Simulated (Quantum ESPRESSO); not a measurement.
# Ag: work function by face, part 4 of 5

Aim: the work function of the low-index faces of Ag, their order, and how far the functional matters.

Quantum ESPRESSO 7.5; plane-wave DFT, PBE, PseudoDojo norm-conserving pseudopotentials.

So far. Step 6 (Electrostatic potential of (111)): On (111) the work function under PBEsol lies +0.14 eV from PBE's. Step 7 (Relaxing the ions of (100), PBE): The relaxation lowers the energy by 3 meV an atom. On the free atoms the largest force ends at 0.009 eV/Å.

## 10. Self-consistent run of (100), PBEsol

Level of this step: plane-wave DFT, PBEsol, PseudoDojo norm-conserving pseudopotentials (Quantum ESPRESSO 7.5).

Input file 100.pbesol.in:

```
&control
  prefix = '100.pbesol'
  outdir = './out'
  pseudo_dir = './pseudo'
  calculation = 'scf'
  tprnfor = .true.
/
&system
  ibrav = 0
  nat = 5
  ntyp = 1
  ecutwfc = 74
  ecutrho = 296
  occupations = 'smearing'
  smearing = 'mv'
  degauss = 0.02
/
&electrons
  conv_thr = 1e-07
  mixing_beta = 0.4
  electron_maxstep = 120
  mixing_mode = 'local-TF'
/
ATOMIC_SPECIES
  Ag  107.8682  Ag.dojo-sr-pbesol-0.4.1-standard.upf
CELL_PARAMETERS angstrom
  2.89206673505298 0.00000000000000 0.00000000000000
  0.00000000000000 2.89206673505298 0.00000000000000
  0.00000000000000 0.00000000000000 24.18000000000000
ATOMIC_POSITIONS crystal
  Ag  0.000000000000 0.000000000000 0.326602437500
  Ag  0.500000000000 0.500000000000 0.412437775000
  Ag  0.000000000000 0.000000000000 0.500000000000
  Ag  0.500000000000 0.500000000000 0.587562225000
  Ag  0.000000000000 0.000000000000 0.673397562500
K_POINTS automatic
  10 10 1 0 0 0
```

Launch:

```bash
$ OMP_NUM_THREADS=1 mpirun -n 4 pw.x -nk 4 -in 100.pbesol.in > 100.pbesol.out
```

The program printed:

```text
[banner, memory and clock lines left out]
Program PWSCF v.7.5 starts
[...]
Message from routine setup:
[...]
number of electrons       =        95.00
     number of Kohn-Sham states=           58
     kinetic-energy cutoff     =      74.0000  Ry
     charge density cutoff     =     296.0000  Ry
[...]
number of k points=    21  Marzari-Vanderbilt smearing, width (Ry)=  0.0200
[...]
Dense  grid:   117155 G-vectors     FFT dimensions: (  30,  30, 256)
[...]
negative rho (up, down):  9.749E-06 0.000E+00
     Starting wfcs are   50 randomized atomic wfcs +    8 random wfcs
[...]
estimated scf accuracy    <       0.31986406 Ry
[...]
estimated scf accuracy    <       0.10627242 Ry
[...]
estimated scf accuracy    <       0.00790316 Ry
[...]
estimated scf accuracy    <       0.00107688 Ry
[...]
estimated scf accuracy    <       0.00040186 Ry
[...]
estimated scf accuracy    <       0.00014013 Ry
[...]
estimated scf accuracy    <       0.00005790 Ry
[...]
estimated scf accuracy    <       0.00001114 Ry
[...]
negative rho (up, down):  1.029E-06 0.000E+00
[...]
estimated scf accuracy    <       0.00000388 Ry
[...]
estimated scf accuracy    <       0.00000046 Ry
[...]
the Fermi energy is     4.8533 ev
!    total energy              =   -1548.88288022 Ry
     estimated scf accuracy    <       0.00000010 Ry
     smearing contrib. (-TS)   =      -0.00109375 Ry
     internal energy E=F+TS    =   -1548.88178648 Ry
[...]
one-electron contribution =  -10081.90812108 Ry
     hartree contribution      =    5051.36777065 Ry
     xc contribution           =    -229.83191636 Ry
     ewald contribution        =    3711.49048032 Ry
     convergence has been achieved in  11 iterations
[...]
Total force =     0.020720     Total SCF correction =     0.001126
[...]
```

It took 82 s on 4 MPI ranks of Arm Neoverse V2, shared host; peak memory 0.95 GiB.

This step gave:

```
free energy  : -21073.6252 eV
Fermi energy : 4.853 eV
```

## 11. Potential by pp.x of (100)

Input file 100.pbesol.pot.in:

```
&inputpp
  prefix = '100.pbesol'
  outdir = './out'
  filplot = '100.pbesol.pot.dat'
  plot_num = 11
/
```

Launch:

```bash
$ OMP_NUM_THREADS=1 mpirun -n 4 pp.x -in 100.pbesol.pot.in > 100.pbesol.pot.out
```

The job ended after 0.72 s (4 MPI ranks; peak memory 0.12 GiB).

Read from the output:

| Quantity | Value |
| --- | --- |
| work function of the upper face | 4.256 eV |
| slope of the potential above | 1.62e-4 eV/Å |
| upper vacuum line continued to the top atoms, over the Fermi level | 4.256 eV |
| work function of the lower face | 4.256 eV |
| slope of the potential below | -1.17e-4 eV/Å |
| lower vacuum line continued to the bottom atoms, over the Fermi level | 4.256 eV |

On (100) the work function under PBEsol lies +0.13 eV from PBE's.

## 12. Relaxation with pw.x of (110), PBE

Level of this step: plane-wave DFT, PBE, GBRV ultrasoft pseudopotentials (Quantum ESPRESSO 7.5).

System of this step: Ag(110), 7 layers. The cell holds 7 atoms: 7 Ag. Cell: a = 4.090 Å, b = 2.892 Å, c = 24.676 Å, α = 90.0°, β = 90.0°, γ = 90.0°. It derives from Ag. Vacuum lies along c.

Input file 110.relax.in:

```
&control
  prefix = '110.relax'
  outdir = './out'
  pseudo_dir = './pseudo'
  nstep = 40
  forc_conv_thr = 0.001
  calculation = 'relax'
/
&system
  ibrav = 0
  nat = 7
  ntyp = 1
  ecutwfc = 40
  ecutrho = 200
  occupations = 'smearing'
  smearing = 'mv'
  degauss = 0.02
/
&electrons
  conv_thr = 1e-07
  mixing_beta = 0.4
  electron_maxstep = 120
  mixing_mode = 'local-TF'
/
&ions
/
ATOMIC_SPECIES
  Ag  107.8682  ag_pbe_v1.4.uspp.F.UPF
CELL_PARAMETERS angstrom
  4.09000000000000 0.00000000000000 0.00000000000000
  0.00000000000000 2.89206673505298 0.00000000000000
  0.00000000000000 0.00000000000000 24.67620020515894
ATOMIC_POSITIONS crystal
  Ag  0.000000000000 0.000000000000 0.324199023087
  Ag  0.500000000000 0.500000000000 0.382799348724
  Ag  0.000000000000 0.000000000000 0.441399674362 0 0 0
  Ag  0.500000000000 0.500000000000 0.500000000000 0 0 0
  Ag  0.000000000000 0.000000000000 0.558600325638 0 0 0
  Ag  0.500000000000 0.500000000000 0.617200651276
  Ag  0.000000000000 0.000000000000 0.675800976913
K_POINTS automatic
  8 10 1 0 0 0
```

Launch:

```bash
$ OMP_NUM_THREADS=1 mpirun -n 4 pw.x -nk 4 -in 110.relax.in > 110.relax.out
```

The program printed:

```text
[banner, memory and clock lines left out]
Program PWSCF v.7.5 starts

          URL

     Message from routine setup:
     using ibrav=0 with symmetry is DISCOURAGED, use correct ibrav instead

     G-vector sticks info

     bravais-lattice index     =            0
     lattice parameter (alat)  =       7.7290  a.u.
     unit-cell volume          =    1969.7291 (a.u.)^3
     number of atoms/cell      =            7
     number of atomic types    =            1
     number of electrons       =       133.00
     number of Kohn-Sham states=           80
     kinetic-energy cutoff     =      40.0000  Ry
     charge density cutoff     =     200.0000  Ry
     scf convergence threshold =      1.0E-07
     mixing beta               =       0.4000
     number of iterations used =            8  local-TF  mixing
     energy convergence thresh.=      1.0E-04
     force convergence thresh. =      1.0E-03
     Exchange-correlation=  SLA  PW   PBX  PBC
                           (   1   4   3   4   0   0   0)
     nstep                     =           40

     celldm(1)=   7.728980  celldm(2)=   0.000000  celldm(3)=   0.000000
     celldm(4)=   0.000000  celldm(5)=   0.000000  celldm(6)=   0.000000

     crystal axes: (cart. coord. in units of alat)
               a(1) = (   1.000000   0.000000   0.000000 )
               a(2) = (   0.000000   0.707107   0.000000 )
               a(3) = (   0.000000   0.000000   6.033301 )

     reciprocal axes: (cart. coord. in units 2 pi/alat)
               b(1) = (  1.000000  0.000000  0.000000 )
               b(2) = (  0.000000  1.414214  0.000000 )
               b(3) = (  0.000000  0.000000  0.165747 )

     PseudoPot. # 1 for Ag read from file:
     ./pseudo/ag_pbe_v1.4.uspp.F.UPF
     Pseudo is Ultrasoft + core correction, Zval = 19.0
     Generated by new atomic code, or converted to UPF format
     Using radial grid of  887 points,  6 beta functions with:
                l(1) =   0
                l(2) =   0
                l(3) =   1
                l(4) =   1
                l(5) =   2
                l(6) =   2
     Q(r) pseudized with  6 coefficients,  rinner =    1.300   1.300   1.300
                                                       1.300   1.300

     atomic species   valence    mass     pseudopotential
     Ag               19.00   107.86820     Ag( 1.00)

      8 Sym. Ops., with inversion, found

   Cartesian axes

     site n.     atom                  positions (alat units)
         1        Ag     tau(   1) = (   0.0000000   0.0000000   1.9559902  )
         2        Ag     tau(   2) = (   0.5000000   0.3535534   2.3095436  )
         3        Ag     tau(   3) = (   0.0000000   0.0000000   2.6630970  )
         4        Ag     tau(   4) = (   0.5000000   0.3535534   3.0166504  )
         5        Ag     tau(   5) = (   0.0000000   0.0000000   3.3702038  )
         6        Ag     tau(   6) = (   0.5000000   0.3535534   3.7237572  )
         7        Ag     tau(   7) = (   0.0000000   0.0000000   4.0773106  )

     number of k points=    30  Marzari-Vanderbilt smearing, width (Ry)=  0.0200
                       cart. coord. in units 2pi/alat
        k(    1) = (   0.0000000   0.0000000   0.0000000), wk =   0.0250000
        k(    2) = (   0.0000000   0.1414214   0.0000000), wk =   0.0500000
        k(    3) = (   0.0000000   0.2828427   0.0000000), wk =   0.0500000
        k(    4) = (   0.0000000   0.4242641   0.0000000), wk =   0.0500000
        k(    5) = (   0.0000000   0.5656854   0.0000000), wk =   0.0500000
        k(    6) = (   0.0000000  -0.7071068   0.0000000), wk =   0.0250000
        k(    7) = (   0.1250000   0.0000000   0.0000000), wk =   0.0500000
        k(    8) = (   0.1250000   0.1414214   0.0000000), wk =   0.1000000
        k(    9) = (   0.1250000   0.2828427   0.0000000), wk =   0.1000000
        k(   10) = (   0.1250000   0.4242641   0.0000000), wk =   0.1000000
        k(   11) = (   0.1250000   0.5656854   0.0000000), wk =   0.1000000
        k(   12) = (   0.1250000  -0.7071068   0.0000000), wk =   0.0500000
        k(   13) = (   0.2500000   0.0000000   0.0000000), wk =   0.0500000
        k(   14) = (   0.2500000   0.1414214   0.0000000), wk =   0.1000000
        k(   15) = (   0.2500000   0.2828427   0.0000000), wk =   0.1000000
        k(   16) = (   0.2500000   0.4242641   0.0000000), wk =   0.1000000
        k(   17) = (   0.2500000   0.5656854   0.0000000), wk =   0.1000000
        k(   18) = (   0.2500000  -0.7071068   0.0000000), wk =   0.0500000
        k(   19) = (   0.3750000   0.0000000   0.0000000), wk =   0.0500000
        k(   20) = (   0.3750000   0.1414214   0.0000000), wk =   0.1000000
        k(   21) = (   0.3750000   0.2828427   0.0000000), wk =   0.1000000
        k(   22) = (   0.3750000   0.4242641   0.0000000), wk =   0.1000000
        k(   23) = (   0.3750000   0.5656854   0.0000000), wk =   0.1000000
        k(   24) = (   0.3750000  -0.7071068   0.0000000), wk =   0.0500000
        k(   25) = (  -0.5000000   0.0000000   0.0000000), wk =   0.0250000
        k(   26) = (  -0.5000000   0.1414214   0.0000000), wk =   0.0500000
        k(   27) = (  -0.5000000   0.2828427   0.0000000), wk =   0.0500000
        k(   28) = (  -0.5000000   0.4242641   0.0000000), wk =   0.0500000
        k(   29) = (  -0.5000000   0.5656854   0.0000000), wk =   0.0500000
        k(   30) = (  -0.5000000  -0.7071068   0.0000000), wk =   0.0250000

     Dense  grid:    94179 G-vectors     FFT dimensions: (  36,  25, 216)

     Smooth grid:    67079 G-vectors     FFT dimensions: (  32,  24, 192)

     Initial potential from superposition of free atoms

     starting charge     129.4997, renormalised to     133.0000

     negative rho (up, down):  4.768E-03 0.000E+00
     Starting wfcs are   91 randomized atomic wfcs

     per-process dynamical memory:   153.1 Mb

     Self-consistent Calculation

     iteration #  1     ecut=    40.00 Ry     beta= 0.40
     Davidson diagonalization with overlap
     ethr =  1.00E-02,  avg # of iterations =  6.5

     negative rho (up, down):  4.667E-02 0.000E+00

     total energy              =   -2069.23618829 Ry
     estimated scf accuracy    <      11.52793494 Ry

     iteration #  2     ecut=    40.00 Ry     beta= 0.40
     Davidson diagonalization with overlap
     ethr =  8.67E-03,  avg # of iterations =  1.0

     negative rho (up, down):  6.675E-02 0.000E+00

     total energy              =   -2068.93588144 Ry
     estimated scf accuracy    <       2.24961560 Ry

     iteration #  3     ecut=    40.00 Ry     beta= 0.40
     Davidson diagonalization with overlap
[...]
-50.4376 -50.4376 -50.4337 -50.4336  -2.4645  -1.6142  -1.4006  -1.2556
    -1.0946  -0.7911  -0.7576  -0.7200  -0.5279  -0.4596  -0.3239  -0.2067
    -0.1589  -0.0978  -0.0532   0.0873   0.1044   0.1764   0.2581   0.3854
     0.4640   0.6265   0.7606   0.8486   0.8844   0.9541   0.9566   1.0343
     1.0511   1.1961   1.2279   1.3612   1.5228   1.5331   1.6573   1.7570
     1.8944   1.9185   3.4422   5.2394   7.2166   7.4374   8.1021   8.8658
     8.9485   9.0308  10.7468  10.7849  10.9582  11.5473  12.0330  12.8212

          k = 0.0000 0.2828 0.0000 (  8443 PWs)   bands (ev):

   -87.3022 -87.2769 -87.2760 -87.2560 -87.2559 -86.9678 -86.9678 -50.8158
   -50.7933 -50.7886 -50.7714 -50.7616 -50.7490 -50.7430 -50.7372 -50.7352
   -50.7209 -50.7167 -50.7130 -50.7112 -50.7098 -50.7009 -50.4544 -50.4544
   -50.4376 -50.4376 -50.4375 -50.4375  -1.9161  -1.2657  -1.1542  -0.9688
    -0.9318  -0.8995  -0.8305  -0.7592  -0.5563  -0.4503  -0.4293  -0.3998
    -0.2704  -0.0648   0.0223   0.0450   0.2370   0.3248   0.4568   0.4912
     0.5256   0.5876   0.7662   0.8267   0.8505   0.9831   1.0434   1.1331
     1.1724   1.2670   1.3152   1.3615   1.4107   1.4949   1.5792   1.8567
     1.8886   2.0758   3.8957   5.8167   7.7745   8.6183   8.6411   9.4959
     9.5778   9.8048  11.2870  11.4333  11.4807  11.4828  12.0840  12.1116

          k = 0.0000 0.4243 0.0000 (  8401 PWs)   bands (ev):

   -87.2997 -87.2757 -87.2739 -87.2545 -87.2544 -86.9661 -86.9661 -50.8062
   -50.8040 -50.8007 -50.7781 -50.7619 -50.7580 -50.7558 -50.7463 -50.7459
   -50.7341 -50.7234 -50.7206 -50.7187 -50.7128 -50.7040 -50.4797 -50.4796
   -50.4375 -50.4375 -50.4351 -50.4351  -1.2779  -1.2213  -1.1941  -1.1345
    -1.0608  -1.0132  -0.9206  -0.7620  -0.6866  -0.5597  -0.3573  -0.3220
    -0.2707  -0.1266  -0.0607   0.2012   0.2834   0.5426   0.6338   0.6950
     0.8213   0.9419   0.9661   0.9833   1.0817   1.1462   1.2163   1.2481
     1.3329   1.4685   1.5072   1.5422   1.5423   1.5758   1.7230   1.8072
     1.9050   2.6109   4.6496   6.6449   8.4966   8.9900   9.5144   9.9103
    10.2260  10.3029  10.4950  11.1725  11.4518  12.0396  12.2876  12.7204

          k = 0.0000 0.5657 0.0000 (  8361 PWs)   bands (ev):

   -87.2975 -87.2747 -87.2722 -87.2532 -87.2532 -86.9647 -86.9647 -50.8221
   -50.8173 -50.7951 -50.7838 -50.7773 -50.7771 -50.7519 -50.7482 -50.7462
   -50.7387 -50.7277 -50.7277 -50.7196 -50.7133 -50.7077 -50.4999 -50.4999
   -50.4375 -50.4374 -50.4332 -50.4331  -1.4701  -1.3685  -1.3497  -1.2760
    -1.0757  -0.9867  -0.9429  -0.8704  -0.7161  -0.5913  -0.3582  -0.3151
    -0.2578  -0.1452  -0.0694   0.2178   0.2892   0.5744   0.8042   0.8416
     0.9710   1.0556   1.0940   1.2369   1.3631   1.3727   1.3801   1.4815
     1.6090   1.6416   1.6452   1.6527   1.6573   1.8638   1.8724   2.6104
     2.9563   3.9267   5.6938   6.5294   7.1867   7.2224   9.0833   9.3604
    10.8511  11.2334  11.9397  12.1008  12.1064  12.8051  12.8267  12.8570

          k = 0.0000-0.7071 0.0000 (  8316 PWs)   bands (ev):

   -87.2967 -87.2744 -87.2716 -87.2528 -87.2527 -86.9642 -86.9642 -50.8280
   -50.8229 -50.8022 -50.7861 -50.7847 -50.7736 -50.7503 -50.7482 -50.7464
   -50.7390 -50.7308 -50.7307 -50.7177 -50.7136 -50.7102 -50.5075 -50.5072
   -50.4375 -50.4372 -50.4326 -50.4325  -1.5516  -1.4444  -1.4268  -1.3533
    -1.1064  -1.0671  -0.9452  -0.9369  -0.6773  -0.5389  -0.3908  -0.3372
    -0.2696  -0.1713  -0.1249   0.2757   0.4287   0.5060   0.7513   0.9946
     0.9998   1.1897   1.2696   1.2754   1.3233   1.3942   1.4579   1.6286
     1.6298   1.6590   1.6683   1.6846   1.8224   1.8851   1.9007   4.3404
     4.3599   4.8732   4.9485   5.6028   5.9608   6.4990   8.8478   9.0920
    11.6520  12.1272  12.3582  12.4770  12.5307  13.3459  13.4299  13.6893

          k = 0.1250 0.0000 0.0000 (  8481 PWs)   bands (ev):

   -87.3047 -87.2785 -87.2781 -87.2578 -87.2577 -86.9697 -86.9697 -50.8280
   -50.8009 -50.7837 -50.7677 -50.7458 -50.7446 -50.7423 -50.7234 -50.7163
   -50.7150 -50.7046 -50.7028 -50.7023 -50.6877 -50.6870 -50.4406 -50.4405
   -50.4375 -50.4375 -50.4260 -50.4260  -2.5160  -1.7112  -1.4720  -1.2800
    -1.1991  -1.1033  -0.8563  -0.8325  -0.5828  -0.2239  -0.1873  -0.1268
    -0.1082  -0.0224   0.0831   0.1946   0.2271   0.2603   0.3686   0.4069
     0.4796   0.5784   0.5813   0.8210   0.8870   0.9084   0.9108   1.0456
     1.0471   1.1423   1.2732   1.3490   1.5831   1.5887   1.6480   1.8269
     1.8493   1.8588   3.3627   5.1370   5.9715   7.1042   7.3478   8.0555
     8.8020   8.8848   9.2177  10.7703  10.8784  11.2236  12.7311  12.8766

          k = 0.1250 0.1414 0.0000 (  8454 PWs)   bands (ev):

   -87.3039 -87.2781 -87.2775 -87.2573 -87.2572 -86.9692 -86.9692 -50.8248
   -50.7994 -50.7842 -50.7677 -50.7493 -50.7452 -50.7432 -50.7264 -50.7225
   -50.7153 -50.7090 -50.7049 -50.7037 -50.6944 -50.6940 -50.4398 -50.4397
   -50.4375 -50.4374 -50.4338 -50.4338  -2.3187  -1.5372  -1.3350  -1.2099
    -1.0556  -0.9999  -0.7782  -0.7461  -0.5272  -0.3197  -0.2508  -0.2083
    -0.1840  -0.0616   0.1041   0.1427   0.1890   0.1951   0.2985   0.3762
     0.4337   0.4931   0.7248   0.7757   0.8271   0.9110   0.9809   1.0250
     1.1339   1.1896   1.3528   1.3695   1.5049   1.5947   1.6567   1.7063
     1.8250   1.9267   3.5476   5.3648   6.3855   7.3184   7.6432   8.2408
     9.0385   9.0765   9.3870  10.9708  11.0593  11.3741  12.8025  13.0363

          k = 0.1250 0.2828 0.0000 (  8428 PWs)   bands (ev):

   -87.3020 -87.2770 -87.2759 -87.2561 -87.2560 -86.9678 -86.9678 -50.8164
   -50.7973 -50.7902 -50.7685 -50.7591 -50.7455 -50.7452 -50.7404 -50.7350
   -50.7186 -50.7177 -50.7143 -50.7123 -50.7060 -50.7016 -50.4544 -50.4543
   -50.4378 -50.4378 -50.4371 -50.4370  -1.8022  -1.1846  -1.0888  -1.0085
    -0.9151  -0.8747  -0.7205  -0.6981  -0.5486  -0.4568  -0.4182  -0.3185
    -0.2199  -0.0981   0.0288   0.1193   0.2785   0.3310   0.3591   0.3684
     0.4873   0.6069   0.7451   0.7941   0.8059   0.9829   1.0109   1.0409
     1.0441   1.2165   1.3810   1.3968   1.4774   1.5823   1.6631   1.7735
     1.8192   2.2191   4.0721   5.9788   7.3910   7.8943   8.4370   8.7848
     9.6399   9.6864   9.8994  11.5319  11.5596  11.8449  11.8601  12.8724

          k = 0.1250 0.4243 0.0000 (  8400 PWs)   bands (ev):

   -87.2995 -87.2758 -87.2738 -87.2545 -87.2545 -86.9661 -86.9661 -50.8100
   -50.8030 -50.8024 -50.7709 -50.7688 -50.7605 -50.7564 -50.7478 -50.7418
   -50.7325 -50.7243 -50.7204 -50.7159 -50.7129 -50.7043 -50.4795 -50.4794
   -50.4373 -50.4372 -50.4352 -50.4351  -1.2701  -1.2165  -1.1414  -1.0273
    -1.0232  -0.9119  -0.8669  -0.7351  -0.6817  -0.5493  -0.3510  -0.2096
    -0.1581  -0.1495  -0.0255   0.2457   0.2999   0.3519   0.5188   0.7199
     0.7664   0.8608   0.9060   0.9724   1.0130   1.1007   1.1375   1.1860
     1.3788   1.3948   1.4594   1.4965   1.6099   1.7035   1.7742   1.7762
     1.8080   2.9310   4.8937   6.8421   8.5537   8.6368   9.3106   9.5397
     9.6633  10.1126  10.4777  10.6536  10.8087  11.6486  12.3844  12.6869

          k = 0.1250 0.5657 0.0000 (  8364 PWs)   bands (ev):

   -87.2975 -87.2748 -87.2722 -87.2532 -87.2532 -86.9647 -86.9647 -50.8227
   -50.8152 -50.8058 -50.7835 -50.7793 -50.7710 -50.7574 -50.7443 -50.7433
   -50.7394 -50.7275 -50.7261 -50.7203 -50.7127 -50.7074 -50.4995 -50.4994
   -50.4372 -50.4371 -50.4332 -50.4331  -1.4039  -1.3050  -1.2899  -1.2228
    -1.0483  -0.9952  -0.9688  -0.8611  -0.7279  -0.5313  -0.4556  -0.3341
    -0.2034  -0.0452   0.1714   0.2863   0.2927   0.4958   0.6619   0.8288
     0.9194   1.0160   1.0409   1.1619   1.2320   1.2985   1.4368   1.4984
     1.5203   1.5611   1.5763   1.6845   1.7190   1.7971   1.8007   2.6200
     3.1271   4.2368   5.9920   6.6128   7.3501   7.4910   9.2204   9.5326
    10.2864  10.8841  10.9863  11.3680  11.9670  12.1557  12.3584  12.9566

          k = 0.1250-0.7071 0.0000 (  8332 PWs)   bands (ev):

   -87.2967 -87.2744 -87.2716 -87.2528 -87.2527 -86.9642 -86.9642 -50.8283
   -50.8208 -50.8108 -50.7908 -50.7863 -50.7660 -50.7526 -50.7448 -50.7445
   -50.7405 -50.7316 -50.7
[key lines of the parts left out:]
total energy              =   -2069.24972486 Ry
the Fermi energy is     4.6611 ev
convergence has been achieved in  10 iterations
```

Run time: 18 min. Hardware: 4 MPI ranks; peak memory 1.1 GiB; 72 min of CPU time.

Relaxation path:

```tsv
step	energy less that of the first step (eV)	largest force (eV/Å)
1	0.0000	0.3347
2	-0.0046	0.3030
3	-0.0091	0.2711
4	-0.0148	0.2234
5	-0.0212	0.1537
6	-0.0263	0.0583
7	-0.0272	0.0750
8	-0.0274	0.0737
9	-0.0279	0.0670
10	-0.0284	0.0538
11	-0.0290	0.0330
12	-0.0294	0.0050
```

The atoms that moved most (Å):

```tsv
atom	dx	dy	dz	length
Ag2	0.000	0.000	-0.096	0.096
Ag6	0.000	0.000	0.096	0.096
Ag7	0.000	0.000	0.022	0.022
Ag1	0.000	0.000	-0.022	0.022
```

The relaxation lowers the energy by 4 meV an atom. On the free atoms the largest force ends at 0.005 eV/Å.

Read from the output:

| Quantity | Value |
| --- | --- |
| free energy | -28153.5777 eV |
| Fermi energy | 4.661 eV |

(Part 4 of 5 ends here.)

[Logs are printed without paths, hosts, clocks, repeated set-up lines and the standing remarks that a program may print on its own settings, such as how far it seeks lower states.]

[Hosts, paths, dates, database ids (printed as entryN), source tags and the programs' standing remarks are cut or masked in the printed files.]

[Maps of the electrostatic potential energy from the unnamed code leave out the sawtooth potential of an applied field or a dipole correction, so their vacuum need not be flat; planar profiles and work functions include it.]
